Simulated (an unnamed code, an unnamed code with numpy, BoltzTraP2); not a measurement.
# Ga2SbP (invented, CuAu-ordered zincblende type): band edges, effective masses and transport, part 2 of 3

Wanted: the gap, valleys, effective masses and constant-relaxation-time transport of Ga2SbP (invented, CuAu-ordered zincblende type).

unnamed code; DFT PBEsol, scalar-relativistic, plane waves, PAW.

So far, gap on the ground-state mesh (eV): step 2 (a first look on a coarse mesh) 0.524; step 4 (relaxing the structure) 0.0977; step 5 (tight relaxation) 0.0988; step 6 (bands over the whole zone) 0.0988; step 7 (curvature at the band edges) 0.0988.

### 8. Boltzmann transport at constant relaxation time

Boltzmann transport with one relaxation time: doping only moves the chemical potential, and τ drops out of the Seebeck and Hall coefficients.

This step: DFT PBEsol, scalar-relativistic, plane waves, PAW (unnamed code with numpy post-processing).

Numbers from this step:

- hole density-of-states mass at 300 K: 0.821 m_e, all valleys
- electron density-of-states mass at 300 K: 0.072 m_e, all valleys; rough where light
- gap used: 0.0988 eV

Rigid bands, constant relaxation time; rows that the mesh does not resolve are left out; y agrees with x. Transport, by row:

```
T (K)  doping (cm^-3, + holes)  mu - E_VBM (eV)  S x (uV/K)  S z (uV/K)  sigma/tau x (1/(Ω m s))  sigma/tau z (1/(Ω m s))  kappa_e/tau x (W/(m K s))  kappa_e/tau z (W/(m K s))  S² sigma/tau x (W/(m K² s))  S² sigma/tau z (W/(m K² s))  R_H, B along z (cm³/C)  Lorenz number (1e-8 V²/K²)  conductivity mass (m_e)  minority/majority carriers  mean S with tau ~ 1/DOS (uV/K)
  300                 -1.00e21           0.7795       -36.3       -33.7                  9.31e19                  5.75e19                    7.06e14                    4.31e14                      1.23e11                      6.52e10                -0.00359                        2.52                    0.347                    1.50e-15                             4.8
  300                 -3.00e20            0.579       -38.6       -29.7                  3.47e19                  2.44e19                    2.61e14                    1.82e14                      5.17e10                      2.14e10                 -0.0157                         2.5                     0.27                    1.20e-11                             3.6
  300                 -1.00e20           0.4296         -51       -41.8                  1.47e19                  1.21e19                    1.06e14                    8.69e13                      3.83e10                      2.11e10                 -0.0556                        2.41                    0.204                     1.10e-8                            -8.5
  300                  1.00e18           0.0713       175.9       142.7                  1.50e17                  1.45e17                    7.29e12                    6.56e12                       4.63e9                       2.95e9                   -3.99                        15.9                        -                        0.13                          -225.9
  300                  3.00e18            0.045       317.3       282.9                  2.76e17                  2.59e17                    5.18e12                    4.65e12                      2.78e10                      2.07e10                   0.587                        6.18                    0.319                       0.019                          -150.2
  300                  1.00e19           0.0103       270.8       239.7                  8.60e17                  7.72e17                    6.22e12                    5.23e12                      6.31e10                      4.43e10                   0.386                        2.36                     0.34                      0.0016                           102.1
  300                  1.00e20           -0.094       105.5        93.3                  9.39e18                  6.48e18                    6.10e13                    4.44e13                      1.05e11                      5.64e10                  0.0241                         2.2                    0.335                     2.80e-6                            59.1
  300                  3.00e20          -0.1917        56.8          61                  2.65e19                  1.73e19                    1.87e14                    1.26e14                      8.56e10                      6.43e10                 0.00538                        2.37                    0.361                     2.10e-8                            23.5
  300                  1.00e21          -0.3637        34.2        39.9                  7.38e19                  5.51e19                    5.35e14                    3.90e14                      8.62e10                      8.77e10                 0.00158                         2.4                    0.417                    8.30e-12                            13.5
  600                 -1.00e21           0.7635       -69.3         -63                  9.24e19                  5.68e19                    1.40e15                    8.61e14                      4.44e11                      2.26e11                -0.00358                        2.53                     0.35                     2.00e-8                             3.3
  600                 -3.00e20           0.5609         -79       -66.2                  3.42e19                  2.38e19                    5.40e14                    3.71e14                      2.13e11                      1.04e11                 -0.0157                        2.62                    0.275                     3.40e-6                             2.1
  600                 -1.00e20           0.4097      -102.3       -86.8                  1.41e19                  1.13e19                    2.11e14                    1.60e14                      1.48e11                      8.52e10                 -0.0561                        2.45                    0.214                     1.90e-4                           -13.9
  600                 -3.00e19           0.2887      -144.6      -130.8                  5.24e18                  4.66e18                    8.49e13                    6.81e13                      1.10e11                      7.97e10                  -0.209                        2.62                    0.168                      0.0064                             -16
  600                 -1.00e18           0.1442       -80.9      -101.6                  1.21e18                  1.10e18                    8.28e13                    6.24e13                       7.93e9                      1.13e10                  -0.952                        10.8                        -                        0.76                             -88
  600                 -1.00e17            0.137       -57.1       -82.9                  1.16e18                  1.04e18                    8.59e13                    6.50e13                       3.78e9                       7.14e9                  -0.936                        11.8                        -                        0.97                             -94
  600                  1.00e17           0.1354       -51.4       -78.3                  1.15e18                  1.03e18                    8.65e13                    6.56e13                       3.04e9                       6.31e9                  -0.929                          12                        -                        0.97                           -95.3
  600                  1.00e18           0.1284       -24.5       -56.3                  1.11e18                  9.88e17                    8.91e13                    6.79e13                       6.71e8                       3.14e9                  -0.886                        12.8                        -                        0.76                          -100.9
  600                  3.00e18           0.1138        38.6        -1.9                  1.08e18                  9.37e17                    9.23e13                    7.17e13                       1.61e9                      3520000                  -0.726                        13.8                        -                        0.46                          -111.6
  600                  1.00e19           0.0747       194.4         152                  1.32e18                  1.05e18                    8.29e13                    6.84e13                      4.98e10                      2.43e10                  -0.169                        10.6                        -                        0.11                          -122.3
  600                  3.00e19           0.0168       246.1       224.8                  2.84e18                  2.09e18                    6.42e13                    5.36e13                      1.72e11                      1.06e11                  0.0523                        3.91                    0.331                       0.015                           -37.4
  600                  1.00e20          -0.0667       178.8       172.4                  8.97e18                  6.19e18                    1.19e14                    9.12e13                      2.87e11                      1.84e11                  0.0208                        2.27                    0.351                     9.20e-4                            81.3
  600                  3.00e20          -0.1742       112.8       118.2                  2.54e19                  1.72e19                    3.44e14                    2.45e14                      3.24e11                      2.40e11                 0.00556                        2.29                    0.373                     3.90e-5                            52.6
  600                  1.00e21          -0.3524        70.6        72.6                  7.29e19                  5.36e19                    1.08e15                    7.24e14                      3.64e11                      2.83e11                 0.00152                        2.41                    0.424                     3.70e-7                            22.6
  900                 -1.00e21             0.74       -98.1       -88.9                  9.05e19                  5.55e19                    2.02e15                    1.25e15                      8.72e11                      4.39e11                -0.00357                        2.49                    0.357                     7.40e-6                             0.4
  900                 -3.00e20           0.5305      -121.8      -104.5                  3.30e19                  2.28e19                    8.21e14                    5.55e14                      4.90e11                      2.49e11                 -0.0156                        2.75                    0.285                     3.70e-4                            -5.1
  900                 -1.00e20            0.375      -151.9      -131.3                  1.34e19                  1.04e19                    3.62e14                    2.57e14                      3.08e11                      1.79e11                  -0.055                        2.94                     0.23                      0.0081                           -24.9
  900                 -3.00e19           0.2512      -163.6        -150                  5.52e18                  4.59e18                    2.78e14                    1.95e14                      1.48e11                      1.03e11                  -0.161                        5.34                        -                        0.12                           -46.9
  900                 -1.00e19           0.1914      -109.2      -111.9                  3.73e18                  3.11e18                    3.33e14                    2.32e14                      4.45e10                      3.89e10                  -0.221                        9.45                        -                        0.46                           -68.8
  900                 -3.00e18            0.168       -62.6         -75                  3.36e18                  2.77e18                    3.60e14                    2.54e14                      1.32e10                      1.56e10                  -0.218                        11.4                        -                        0.79                           -76.6
  900                 -1.00e18           0.1613       -46.5       -61.7                  3.29e18                  2.70e18                    3.67e14                    2.59e14                       7.13e9                      1.03e10                  -0.213                        11.9                        -                        0.93                           -78.7
  900                 -1.00e17           0.1583         -39       -55.4                  3.26e18                  2.67e18                    3.70e14                    2.62e14                       4.97e9                       8.20e9                   -0.21                        12.1                        -                        0.99                           -79.6
  900                  1.00e17           0.1576       -37.3         -54                  3.26e18                  2.66e18                    3.70e14                    2.62e14                       4.54e9                       7.77e9                  -0.209                        12.1                        -                        0.99                           -79.8
  900                  1.00e18           0.1546       -29.6       -47.5                  3.24e18                  2.64e18                    3.72e14                    2.64e14                       2.83e9                       5.95e9                  -0.205                        12.3                        -                        0.93                           -80.6
  900                  3.00e18           0.1481         -12       -32.4                  3.20e18                  2.59e18                    3.77e14                    2.69e14                       4.60e8                       2.73e9                  -0.196                        12.6                        -                        0.79                           -82.8
  900                  1.00e19           0.1262        50.2        23.2                  3.18e18                  2.52e18                    3.82e14                    2.79e14                       8.01e9                       1.35e9                  -0.151                        13.1                        -                        0.47                           -87.1
  900                  3.00e19           0.0752       173.4       146.9                  3.87e18                  2.89e18                    3.41e14                    2.61e14                      1.16e11                      6.24e10                 -0.0371                        9.86                        -                        0.14                           -78.4
  900                  1.00e20          -0.0223       216.9       210.2                  8.84e18                  6.19e18                    2.79e14                    2.11e14                      4.16e11                      2.74e11                  0.0134                        3.58                     0.36                       0.015                            16.5
  900                  3.00e20          -0.1442       161.2       163.1                  2.43e19                  1.68e19                    5.27e14                    3.57e14                      6.31e11                      4.46e11                  0.0054                         2.4                    0.388                      0.0011                            63.4
  900                  1.00e21          -0.3318       107.1       101.5                  7.18e19                  5.12e19                    1.58e15                    9.71e14                      8.23e11                      5.28e11                 0.00143                        2.36                    0.434                     2.90e-5                            35.3
```

Mean of the diagonal. The Seebeck coefficient by p-type doping:

```
p-type doping (cm^-3)  300 K (μV/K)  600 K (μV/K)  900 K (μV/K)
               1.0e17             -         -60.4         -42.9
               1.0e18           165         -35.1         -35.6
               3.0e18           306          25.1         -18.8
               1.0e19           260           180          41.2
               3.0e19             -           239           165
               1.0e20           102           177           215
               3.0e20          58.2           115           162
               1.0e21          36.1          71.3           105
```

The density of states has structure finer than the step of the table below, so its rows give means over 0.1 eV, whole bins alone (the curve runs from -1.5 to 1.58 eV). Peaks (eV: height): -1.00: 1.73, -0.68: 1.76.

Density of states against energy, zero at the valence-band maximum; means over each step:

energy (eV), density of states (states/eV/cell) and a bar:
```
     -1.4       1.70 ##########################
     -1.3       1.44 #######################
     -1.2       1.39 ######################
     -1.1       1.50 #######################
     -1.0       1.67 ##########################
     -0.9       1.61 #########################
     -0.8       1.56 ########################
     -0.7       1.56 ########################
     -0.6       1.40 ######################
     -0.5       0.80 ############
     -0.4       0.59 #########
     -0.3       0.43 #######
     -0.2       0.27 ####
     -0.1       0.14 ##
      0.0       0.03 #
      0.1       0.00 
      0.2       0.01 
      0.3       0.03 #
      0.4       0.07 #
      0.5       0.12 ##
      0.6       0.21 ###
      0.7       0.35 #####
      0.8       0.62 ##########
      0.9       0.92 ##############
      1.0       1.10 #################
      1.1       1.33 #####################
      1.2       1.51 ########################
      1.3       1.65 ##########################
      1.4       1.80 ############################
      1.5       1.92 ##############################
```

The hot, lightly doped rows show conduction by both carriers. Its onset is set by the gap, which a semilocal level does not get right.

Settings: bands on 14×14×10 points, 1383 star functions (5 a point), sums on 81×81×55; no shift of the gap.

Measured cost of this study's runs, whether or not they are used above (unnamed code, PBEsol, Ga2SbP, 4 atoms, cutoff 420 eV), all on 2 threads of Intel Xeon 6975P-C (Granite Rapids), shared host:

| run | k-mesh | dense mesh | runs | wall time |
| --- | --- | --- | --- | --- |
| SCF | 4×4×4 | – | 1 | 1.2 s |
| cell relaxation | 6×6×4 | – | 1 | 11 s |
| cell relaxation | 10×10×6 | – | 2 | 17 to 18 s each |
| SCF | 10×10×6 | – | 1 | 10 s |
| SCF, dense-mesh levels and bands, from a saved state | 10×10×6 | 14×14×10 | 1 | 16 s |
| SCF and states at listed k-points, from a saved state | 10×10×6 | – | 1 | 18 s |

(Continued in part 3 of 3.)

[Launcher and loader lines and one remark on files are left out of these logs.]

[Logs are printed without paths, hosts, clocks, repeated set-up lines and the standing remarks that a program may print on its own settings, such as how far it seeks lower states.]

[Hosts, paths, dates, database ids (printed as entryN), source tags and the programs' standing remarks are cut or masked in the printed files.]
